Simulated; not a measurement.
## Changed inputs in constrained RPA: Rb2MoF6 (started from the K2PtCl6 type) (Fm-3m)

Aim: hold the target of a cRPA run on Rb2MoF6 (started from the K2PtCl6 type) (Fm-3m) and move one thing at a time.

Program: an electronic-structure code. Level of theory: constrained RPA on PBEsol, plane waves, PAW. Results are calculated unless marked as measured.

The structure was built from a prototype and need not be the compound's stable phase.

**1. Set-up**

It takes space group Fm-3m (No. 225, cubic). The conventional cell has a = 8.660 Å, b = 8.660 Å, c = 8.660 Å, α = 90.00°, β = 90.00°, γ = 90.00°. Nearest to Rb lie 12 F at 3.07 Å. Mo has 6 F at 1.95 Å nearest. F has 1 Mo at 1.95 Å and 4 Rb at 3.07 Å nearest. Farther neighbours and most contacts between anions are not listed.

The structure was relaxed with PBEsol. The structure type comes from a generator and need not be one that this composition takes. The structure was generated from a model, not taken from a measurement. The runs that relaxed it are not among those shown. The program's search for lower electronic states was switched off, so nothing shows that the state found is the lowest. The default PAW set here is soft_2. Its files were made with PBE.

**2. Base: Mo t2g, bands v1 to c2, 4×4×4 mesh, medium accuracy**

Constrained RPA screens the interaction with every transition except those inside the target bands, which a later many-body model would treat itself.

The input, input.yaml:

```yaml
crystal:
  lattice:
    - [4.32995759, 0.0, 4.32995759]
    - [4.32995759, 4.32995759, 0.0]
    - [0.0, 4.32995759, 4.32995759]
  atoms:
    - { symbol: Rb, position: [0.25, 0.25, 0.25] }
    - { symbol: Rb, position: [0.75, 0.75, 0.75] }
    - { symbol: Mo, position: [0.0, 0.0, 0.0] }
    - { symbol: F, position: [0.2253420918, 0.2253420918, 0.7746579082] }
    - { symbol: F, position: [0.7746579082, 0.7746579082, 0.2253420918] }
    - { symbol: F, position: [0.2253420918, 0.7746579082, 0.2253420918] }
    - { symbol: F, position: [0.7746579082, 0.2253420918, 0.7746579082] }
    - { symbol: F, position: [0.7746579082, 0.2253420918, 0.2253420918] }
    - { symbol: F, position: [0.2253420918, 0.7746579082, 0.7746579082] }
kpoints:
  mp_grid: { grid: [8, 8, 8] }
hamiltonian:
  xc: pbesol
scf:
  occupations: { method: gaussian, width: 0.08 }
  n_extra_bands: 19
  max_iter: 150
  lower_state_search: "off"
output:
  crpa:
    kmesh: [4, 4, 4]
    target_bands: [v1, c2]
    projections: [{ species: Mo, l: d, shell: 4, orbitals: [dxz, dyz, dxy] }]
  local_orbitals:
    kmesh: [8, 8, 8]
    orbitals: [{ species: Mo, l: d, shell: 4, orbitals: [dxz, dyz, dxy] }]
    window: { bands: [v1, c2] }
    seedname: lo
```

On the command line:

```bash
> dft run input.yaml --threads 4 --pin off --max-ram 14745MiB --backend cpu --events-out ev --progress --plain --runs-dir out
```

Numbers of over 12 decimals in the logs are rounded to 6 here.

What it wrote:

```text
scf.n_extra_bands = 19 over 37 filled bands (N_el = 74.0): the run solves 56 bands
Engine: dft, aarch64-unknown-linux-gnu
Pseudopotentials: kind: paw
Pseudopotential: Rb, paw, valence charge 9, recommended cutoff 420 eV (normal), Rb.paw
Pseudopotential: Mo, paw, valence charge 14, recommended cutoff 420 eV (normal), Mo.paw
Pseudopotential: F, paw, valence charge 7, recommended cutoff 420 eV (normal), F.paw
Functional definition: PBEsol
  exchange = pbesol_x
  correlation = pbesol_c
Crystal: 9 atoms, lattice volume = 162.361 Å³
Basis set: ecut = 420 eV, 3143 PW (Γ)
Bands: 56, of which v1, the nominal top of the filled ones, is band 37 counted from 1 (36 counted from 0)
Symmetry: 48 space group operations
Space group: Fm-3m (ITA 225), of the structure as read, at distance tolerance 5.5e-5 Å
k-points: 29 of 512
Non-local potential: Rb, projectors of the file, l = 0: 3, l = 1: 2, l = 2: 2
Non-local potential: Mo, projectors of the file, l = 0: 3, l = 1: 2, l = 2: 2, l = 3: 1
Non-local potential: F, projectors of the file, l = 0: 2, l = 1: 2, l = 2: 1
PAW form: soft (Blöchl's): semilocal exchange-correlation on the pseudo side does not see the compensation charge
PAW frozen core: Rb, regenerated for the run's functional, and the local potential with it (the file was generated under x = pbe(κ = 0.804, μ = 0.219515), c = pbe(β = 0.066725))
PAW frozen core: Mo, regenerated for the run's functional, and the local potential with it (the file was generated under x = pbe(κ = 0.804, μ = 0.219515), c = pbe(β = 0.066725))
PAW frozen core: F, regenerated for the run's functional, and the local potential with it (the file was generated under x = pbe(κ = 0.804, μ = 0.219515), c = pbe(β = 0.066725))
PAW one-centre angular grid: Rb, 110 points (default); XC on 64 Gauss nodes
PAW one-centre angular grid: Mo, 590 points (default); XC on 64 Gauss nodes
PAW one-centre angular grid: F, 110 points (default); XC on 64 Gauss nodes
Initial density: superposition of atomic densities (neutral atoms: chi_scale 0, normalization atom), corrected by the library's trained network
Initial wavefunctions: pseudopotential atomic-orbital guess
Functional: x = pbesol(κ = 0.804, μ = 0.123457), c = pbesol(β = 0.046)
SCF iter   1: F=—  HF=-16140.782364 eV  |F-HF|=—  |Δ(HF+E_count)|=         —  Δρ=1.21e-2  dr2=1.53e-1  ethr=1.77e-3  ⟨swp⟩=6.1  Hψ=6918  notcnv=0  defer=142
preconditioner: auto → LDOS  [metal: Δε(μ)=0.001 eV  Ē_g=16.541 eV  σ=0.080 eV  W_gap=0.01  n_scr=26 (ndim 8)  ℏωp=22.9 eV  f_vac=0.167  D(μ)=31.63/eV (n_scr^D=536)  β→1.0]
SCF iter   2: F=—  HF=-16140.744032 eV  |F-HF|=—  |Δ(HF+E_count)|=   3.83e-2  Δρ=4.38e-3  dr2=2.73e-2  ethr=2.07e-4  ⟨swp⟩=2.0  Hψ=2699  notcnv=0  defer=287
[...]
SCF iter   9: F=-16140.743294 eV  HF=-16140.743294 eV  |F-HF|=5.96e-9  |Δ(HF+E_count)|=   3.22e-7  Δρ=5.83e-6  dr2=3.05e-8  ethr=1.35e-10  ⟨swp⟩=10.6  Hψ=6991  notcnv=0
SCF 1 converged in 9 iterations: F = -16140.743294 eV  dr2 = 3.05e-8
[...]
NSCF: frozen V_eff on 32 k-points
NSCF: frozen V_eff on 8 k-points
[...]
cRPA screening: q 1/64
cRPA screening: q 2/64
cRPA screening: q 10/64 (q-point 3)
cRPA screening: q 14/64 (q-point 6)
cRPA screening: q 20/64 (q-point 7)
cRPA screening: q 44/64 (q-point 8)
cRPA screening: q 56/64 (q-point 11)
cRPA screening: q 59/64 (q-point 28)
SCF converged after 9 iterations
Free energy (F): -16140.743294 eV
Harris-Foulkes:  -16140.743294 eV  (|F-HF|=5.96e-9)
Internal energy: -16140.639913 eV  (E = F + TS)
E sigma→0 (E₀):  -16140.691604 eV
Entropy (-TS):   -0.103381 eV (-11.487 meV/atom)
Fermi energy:    6.092427 eV
--- Per-component energies (eV) ---
  E_band       = -664.216929
  E_kinetic    = 2058.934992
  E_local      = -7162.788047  (includes V_loc(G=0)·N_el)
  E_nonlocal   = 936.289009
  E_hartree    = 2611.675969
  E_xc         = -910.225701
  E_vxc        = -1106.005773  (∫ρ·V_xc dr)
  E_paw        = -9442.681769  (= ΣΔE_a)
  E_vpaw       = -614.008063  (= ΣTr[D̂ρ^β])
  E_aug_tail   = 0.012090  (compensation charges beyond the density's cutoff)
  E_ewald      = -4232.567753
  E_core_change = 0.711297  (= ΣΔE_core)
  E_smearing   = -0.103381  (= −TS)
  E_closure    = 0.000000  (closes the sum)
  Σ components = -16140.743294   (vs F -16140.743294, Δ=0.00e0)
--- Band table (eV; the first three rows and the last of 29) ---
  k-point 0: bands = [... 33 lower, 0.9241, 0.9241, 0.9241, 6.0581, 6.0581, 6.0581, 8.4279, 9.7975, ... 15 higher]
  k-point 1: bands = [... 33 lower, 0.9069, 0.9069, 0.9124, 6.0655, 6.0685, 6.0685, 8.6016, 9.7917, ... 15 higher]
  k-point 2: bands = [... 33 lower, 0.8634, 0.8634, 0.8822, 6.0827, 6.0927, 6.0927, 9.0811, 9.7745, ... 15 higher]
  k-point 28: bands = [... 33 lower, 0.6889, 0.8175, 0.8175, 6.1185, 6.1185, 6.1956, 9.3924, 9.8322, ... 15 higher]
--- cRPA (band scheme, projected local orbitals): target bands 37..39 (1-based), 3 Wannier function(s), 4×4×4 mesh, 78 bands' worth read of 83 solved, ecut_chi 136.0 eV, v(q+G=0) probe_charge, pair densities all_electron ---
  bands read: the sum over 78 bands ends inside a degenerate multiplet in 15 slots, whose members it reads at an even weight; the widest, k=0: bands 77 to 79 (counted from 1) at 2/3 each
  χ-basis size per q: N_G = 561..604
  window electrons = 2.0000, filled by tetrahedron_uncorrected; constrained ε̄⁻¹(q = 0, 0) head = 0.472020; min gauge Gram eig = 0.7330
  Kanamori averages over each shell's own Wannier functions (sites counted from 0, functions from 1):
    Site 2, 4D, 3 of 5 d orbitals (Wannier functions 1, 2, 3; wannier90's mr 2, 3, 5):
      screened: U = 5.7605 eV, U' = 5.0082 eV, J = 0.3436 eV
      screened, to within: U = 2.4e-2 eV, U' = 2.4e-2 eV, J = 6.9e-4 eV
      bare: V = 12.9342 eV, V' = 11.8744 eV, J = 0.4714 eV
  Hermiticity witness max|P − P†| over intra, direct and exchange elements: 3.55e-15 eV (screened), 4.14e-26 eV (bare)
  Reality witness max|Im| over intra, direct and exchange elements: 1.61e-20 eV (screened), 1.55e-20 eV (bare)
```

Run time: 1.8 min. Hardware: 4 threads of Arm Neoverse V1, shared host; peak memory 1.1 GiB; 7.1 min of CPU time.

Reading the cycles: dr2 is the Hartree energy of the density residual (eV), the measure of convergence; HF is the Harris–Foulkes estimate of the energy, which meets the free energy F at convergence.

This step gave:

- U: 5.760 eV
- U prime (inter-orbital): 5.008 eV
- J: 0.3436 eV
- bare V: 12.93 eV
- bare J: 0.4714 eV
- stated bound on U: 0.02312 eV
- U over bare V: 0.4454
- electrons in the window: 2.000
- head of the constrained inverse dielectric matrix: 0.4720
- least eigenvalue of the projection's overlap: 0.7330
- target functions: 3
- bands in the sums: 78
- r.m.s. miss of the model bands: 2.05e-5 eV
- width of the target bands: 0.1501 eV
- weight of the projected orbitals in the window: 0.7437

On the Mo t2g shell, screening brings the on-site interaction from 12.9 eV down to U = 5.76 eV.

**3. Changed: 2×2×2 mesh**

Edit input.yaml of step 2 so:

```diff
@@ -26,9 +26,4 @@
   crpa:
-    kmesh: [4, 4, 4]
+    kmesh: [2, 2, 2]
     target_bands: [v1, c2]
     projections: [{ species: Mo, l: d, shell: 4, orbitals: [dxz, dyz, dxy] }]
-  local_orbitals:
-    kmesh: [8, 8, 8]
-    orbitals: [{ species: Mo, l: d, shell: 4, orbitals: [dxz, dyz, dxy] }]
-    window: { bands: [v1, c2] }
-    seedname: lo
```

What it wrote:

```text
[...]
Crystal: 9 atoms, lattice volume = 162.361 Å³
Basis set: ecut = 420 eV, 3143 PW (Γ)
Bands: 56, of which v1, the nominal top of the filled ones, is band 37 counted from 1 (36 counted from 0)
Symmetry: 48 space group operations
[...]
k-points: 29 of 512
[...]
SCF iter   1: F=—  HF=-16140.782364 eV  |F-HF|=—  |Δ(HF+E_count)|=         —  Δρ=1.21e-2  dr2=1.53e-1  ethr=1.77e-3  ⟨swp⟩=6.1  Hψ=6918  notcnv=0  defer=142
[...]
SCF iter   9: F=-16140.743294 eV  HF=-16140.743294 eV  |F-HF|=5.96e-9  |Δ(HF+E_count)|=   3.22e-7  Δρ=5.83e-6  dr2=3.05e-8  ethr=1.35e-10  ⟨swp⟩=10.6  Hψ=6991  notcnv=0
SCF 1 converged in 9 iterations: F = -16140.743294 eV  dr2 = 3.05e-8
[...]
NSCF: frozen V_eff on 3 k-points
[...]
cRPA screening: q 1/8
cRPA screening: q 2/8
cRPA screening: q 6/8 (q-point 4)
SCF converged after 9 iterations
Free energy (F): -16140.743294 eV
[...]
Internal energy: -16140.639913 eV  (E = F + TS)
E sigma→0 (E₀):  -16140.691604 eV
Entropy (-TS):   -0.103381 eV (-11.487 meV/atom)
Fermi energy:    6.092427 eV
[...]
--- Band table (eV; the first three rows and the last of 29) ---
  k-point 0: bands = [... 33 lower, 0.9241, 0.9241, 0.9241, 6.0581, 6.0581, 6.0581, 8.4279, 9.7975, ... 15 higher]
  k-point 1: bands = [... 33 lower, 0.9069, 0.9069, 0.9124, 6.0655, 6.0685, 6.0685, 8.6016, 9.7917, ... 15 higher]
  k-point 2: bands = [... 33 lower, 0.8634, 0.8634, 0.8822, 6.0827, 6.0927, 6.0927, 9.0811, 9.7745, ... 15 higher]
  k-point 28: bands = [... 33 lower, 0.6889, 0.8175, 0.8175, 6.1185, 6.1185, 6.1956, 9.3924, 9.8322, ... 15 higher]
[...]
χ-basis size per q: N_G = 561..588
[...]
Site 2, 4D, 3 of 5 d orbitals (Wannier functions 1, 2, 3; wannier90's mr 2, 3, 5):
      screened: U = 5.7970 eV, U' = 5.0448 eV, J = 0.3436 eV
      screened, to within: U = 2.3e-2 eV, U' = 2.3e-2 eV, J = 6.9e-4 eV
      bare: V = 13.0021 eV, V' = 11.9428 eV, J = 0.4713 eV
[...]
```

It took 18 s on 4 threads; peak memory 0.8 GiB; 67 s of CPU time.

Numbers from this step:

```yaml
u: 5.797 eV
u_prime_inter_orbital: 5.045 eV
j: 0.3436 eV
bare_v: 13.00 eV
bare_j: 0.4713 eV
stated_bound_on_u: 0.02282 eV
u_over_bare_v: 0.4459
electrons_in_the_window: 2.000
head_of_the_constrained_inverse_dielectric_matrix: 0.4706
least_eigenvalue_of_the_projection_s_overlap: 0.7330
target_functions: 3
bands_in_the_sums: 78
width_of_the_target_bands: 0.1501 eV
weight_of_the_projected_orbitals_in_the_window: 0.7437
```

On the Mo t2g shell, screening brings the on-site interaction from 13.0 eV down to U = 5.80 eV.

**4. Changed: sums over states**

Edit input.yaml of step 3 so:

```diff
@@ -26,4 +26,7 @@
   crpa:
-    kmesh: [2, 2, 2]
+    kmesh: [4, 4, 4]
     target_bands: [v1, c2]
     projections: [{ species: Mo, l: d, shell: 4, orbitals: [dxz, dyz, dxy] }]
+    accuracy: sum_over_states
+    n_empty_bands: 37
+    ecut_chi: 136
```

What it wrote:

```text
[...]
Crystal: 9 atoms, lattice volume = 162.361 Å³
Basis set: ecut = 420 eV, 3143 PW (Γ)
Bands: 56, of which v1, the nominal top of the filled ones, is band 37 counted from 1 (36 counted from 0)
Symmetry: 48 space group operations
[...]
k-points: 29 of 512
[...]
χ-basis size per q: N_G = 561..604
[...]
U and J over all bands: no bound (output.crpa.accuracy: sum_over_states); those below are of the sums over the bands read on the sphere of ecut_chi, with what the atoms add
[...]
Site 2, 4D, 3 of 5 d orbitals (Wannier functions 1, 2, 3; wannier90's mr 2, 3, 5):
      screened: U = 6.2126 eV, U' = 5.3603 eV, J = 0.3812 eV
      bare: V = 12.9342 eV, V' = 11.8744 eV, J = 0.4714 eV
[...]
[key lines of the parts left out:]
SCF converged after 9 iterations
Free energy (F): -16140.743294 eV
Fermi energy:    6.092427 eV
```

Run time: 22 s. Hardware: 4 threads; peak memory 0.77 GiB; 84 s of CPU time.

This variant gives U = 6.21 eV against 5.76 eV. It is a finite sum over empty states with no bound on its error and stays out of the table below.

**5. Changed: accuracy high**

Edit input.yaml of step 4 so:

```diff
@@ -29,4 +29,2 @@
     projections: [{ species: Mo, l: d, shell: 4, orbitals: [dxz, dyz, dxy] }]
-    accuracy: sum_over_states
-    n_empty_bands: 37
-    ecut_chi: 136
+    accuracy: high
```

What it wrote:

```text
[...]
Crystal: 9 atoms, lattice volume = 162.361 Å³
Basis set: ecut = 420 eV, 3143 PW (Γ)
Bands: 56, of which v1, the nominal top of the filled ones, is band 37 counted from 1 (36 counted from 0)
Symmetry: 48 space group operations
[...]
k-points: 29 of 512
[...]
k-point 28: bands = [... 33 lower, 0.6889, 0.8175, 0.8175, 6.1185, 6.1185, 6.1956, 9.3924, 9.8322, ... 15 higher]
[...]
χ-basis size per q: N_G = 561..604
[...]
Site 2, 4D, 3 of 5 d orbitals (Wannier functions 1, 2, 3; wannier90's mr 2, 3, 5):
      screened: U = 5.7600 eV, U' = 5.0077 eV, J = 0.3438 eV
      screened, to within: U = 7.3e-4 eV, U' = 7.3e-4 eV, J = 4.5e-5 eV
      bare: V = 12.9342 eV, V' = 11.8744 eV, J = 0.4714 eV
[...]
[key lines of the parts left out:]
SCF converged after 9 iterations
Free energy (F): -16140.743294 eV
Fermi energy:    6.092427 eV
```

It took 3 min on 4 threads; peak memory 1.2 GiB.

This step gave:

```
U                                                 : 5.760 eV
U prime (inter-orbital)                           : 5.008 eV
J                                                 : 0.3438 eV
bare V                                            : 12.93 eV
bare J                                            : 0.4714 eV
stated bound on U                                 : 7.29e-4 eV
U over bare V                                     : 0.4453
electrons in the window                           : 2.000
head of the constrained inverse dielectric matrix : 0.4720
least eigenvalue of the projection's overlap      : 0.7330
target functions                                  : 3
bands in the sums                                 : 78
width of the target bands                         : 0.1501 eV
weight of the projected orbitals in the window    : 0.7437
```

On the Mo t2g shell, screening brings the on-site interaction from 12.9 eV down to U = 5.76 eV.

(Continued in part 2 of 2.)

[Paths, hosts, dates, memory and timing lines, banners, echoed tables and standing remarks are left out of the program output.]

[Logs are printed without paths, hosts, clocks, repeated set-up lines and the standing remarks that a program may print on its own settings, such as how far it seeks lower states.]

[Runs of the session that timed out or met a known fault of the program may be left out.]

[Hosts, paths, dates, database ids (printed as entryN), source tags and the programs' standing remarks are cut or masked in the printed files.]
